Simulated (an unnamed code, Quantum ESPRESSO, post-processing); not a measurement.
Entries from a set of simulations; values are calculated unless marked as measured.

```json
{"subject": "C2 chain between two Ru chains: ballistic transmission", "lattice_ang": [[7.5, 0.0, 0.0], [0.0, 7.5, 0.0], [0.0, 0.0, 33.947]], "atoms": [["Ru", 0.5, 0.5, 0.0], ["Ru", 0.5, 0.5, 0.0663], ["Ru", 0.5, 0.5, 0.1326], ["Ru", 0.5, 0.5, 0.1988], ["Ru", 0.5, 0.5, 0.2651], ["Ru", 0.5, 0.5, 0.3314], ["Ru", 0.5, 0.5, 0.3977], ["C", 0.5, 0.5, 0.4487], ["C", 0.5, 0.5, 0.485], ["Ru", 0.5, 0.5, 0.536], ["Ru", 0.5, 0.5, 0.6023], ["Ru", 0.5, 0.5, 0.6686], ["Ru", 0.5, 0.5, 0.7349], ["Ru", 0.5, 0.5, 0.8012], ["Ru", 0.5, 0.5, 0.8674], ["Ru", 0.5, 0.5, 0.9337]], "method": "plane-wave DFT, LDA, GBRV ultrasoft pseudopotentials (and 3 further levels or steps)", "program": "Quantum ESPRESSO 7.5, the unnamed code and post-processing", "settings_of_one_run": "cutoff 34 Ry, smearing, Marzari-Vanderbilt smearing, smearing width 0.01 Ry, SCF threshold 1.00e-7 Ry, gbrv-lda-1.5 potentials, 1×1×3 k-mesh, mpi ranks 4, pools 1, omp threads 1", "notes": "The program’s warnings: large negative density. pwcond’s lead, cut out of the junction cell, has fewer channels than the unnamed code’s near -1.7 eV, so its T is in doubt there. The geometry is as built, not relaxed, and the leads are short. The chain ran without spin polarisation; chains of d metals can be magnetic.", "results": {"conductance_from_t_at_the_fermi_level_a_cell": "2.18 G₀", "lead_channels_per_spin": "6.00", "the_same_conductance_by_dft": "2.18 G₀"}}
```

Measured cost of this study's runs, whether or not they are used above (LDA, Ru7C, 16 atoms), on shared hosts:

| program | run | k-mesh | cutoff | hardware | wall time |
| --- | --- | --- | --- | --- | --- |
| unnamed code | SCF and transmission | 1×1×4 | 420 eV | 4 threads of Arm Neoverse V2 | 44 s |

Each time is that of one step. Some steps read the files of earlier runs, which need not all be listed here.

[Logs are printed without paths, hosts, clocks, repeated set-up lines and the standing remarks that a program may print on its own settings, such as how far it seeks lower states.]

[Hosts, paths, dates, database ids (printed as entryN), source tags and the programs' standing remarks are cut or masked in the printed files.]

[Maps of the electrostatic potential energy from the unnamed code leave out the sawtooth potential of an applied field or a dipole correction, so their vacuum need not be flat; planar profiles and work functions include it.]
